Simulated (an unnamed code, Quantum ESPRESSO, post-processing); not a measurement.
Entries from a set of simulations; values are calculated unless marked as measured.

```xyz
27
Lattice="2.990 0.000 0.000 0.000 2.990 0.000 0.000 0.000 38.360" Properties=species:S:1:pos:R:3 pbc="T T T" subject="Ballistic transmission: 3 layers of MgO(001) between V(100) leads" method="plane-wave DFT, PBE, GBRV ultrasoft pseudopotentials (and 3 further levels or steps)" program="Quantum ESPRESSO 7.5, the unnamed code and post-processing" settings_of_one_run="cutoff 40 Ry, smearing, Marzari-Vanderbilt smearing, smearing width 0.01 Ry, SCF threshold 1.00e-7 Ry, gbrv-pbe-1.5 potentials, 8×8×1 k-mesh, mpi ranks 4, pools 4, omp threads 1, 3 layers" notes="This run has no spin polarisation although its electron count is odd. Points with over 2.5 times the mean carry 50 % of T, so the mean leans on few points, and the mesh was not tested. The geometry is as built, not relaxed, and the leads are short. A semilocal barrier gap is too small, so real barriers mostly pass less." conductance_from_t_at_the_fermi_level_a_cell="0.00187 G₀" conductance_per_area="1.62 S/μm²" lead_channels_per_spin="2.35" the_same_conductance_by_dft="0.00166 G₀"
V     0.000    0.000    0.000
V     1.495    1.495    1.495
V     0.000    0.000    2.990
V     1.495    1.495    4.485
V     0.000    0.000    5.980
V     1.495    1.495    7.475
V     0.000    0.000    8.970
V     1.495    1.495   10.465
V     0.000    0.000   11.960
V     1.495    1.495   13.455
O     1.495    1.495   15.555
Mg    0.000    0.000   15.555
O     0.000    0.000   17.685
Mg    1.495    1.495   17.685
O     1.495    1.495   19.815
Mg    0.000    0.000   19.815
V     1.495    1.495   21.915
V     0.000    0.000   23.410
V     1.495    1.495   24.905
V     0.000    0.000   26.400
V     1.495    1.495   27.895
V     0.000    0.000   29.390
V     1.495    1.495   30.885
V     0.000    0.000   32.380
V     1.495    1.495   33.875
V     0.000    0.000   35.370
V     1.495    1.495   36.865
```

Wall times in the study that this comes from, which may hold more runs than are used here (PBE, MgV7O, 27 atoms), on shared hosts:

| program | run | k-mesh | cutoff | hardware | wall time |
| --- | --- | --- | --- | --- | --- |
| unnamed code | SCF and transmission | 8×8×1 | 420 eV | 4 threads of Arm Neoverse V2 | 42 s |

Each time is that of one step. Some steps read the files of earlier runs, which need not all be listed here.

[Logs are printed without paths, hosts, clocks, repeated set-up lines and the standing remarks that a program may print on its own settings, such as how far it seeks lower states.]

[Hosts, paths, dates, database ids (printed as entryN), source tags and the programs' standing remarks are cut or masked in the printed files.]

[Maps of the electrostatic potential energy from the unnamed code leave out the sawtooth potential of an applied field or a dipole correction, so their vacuum need not be flat; planar profiles and work functions include it.]
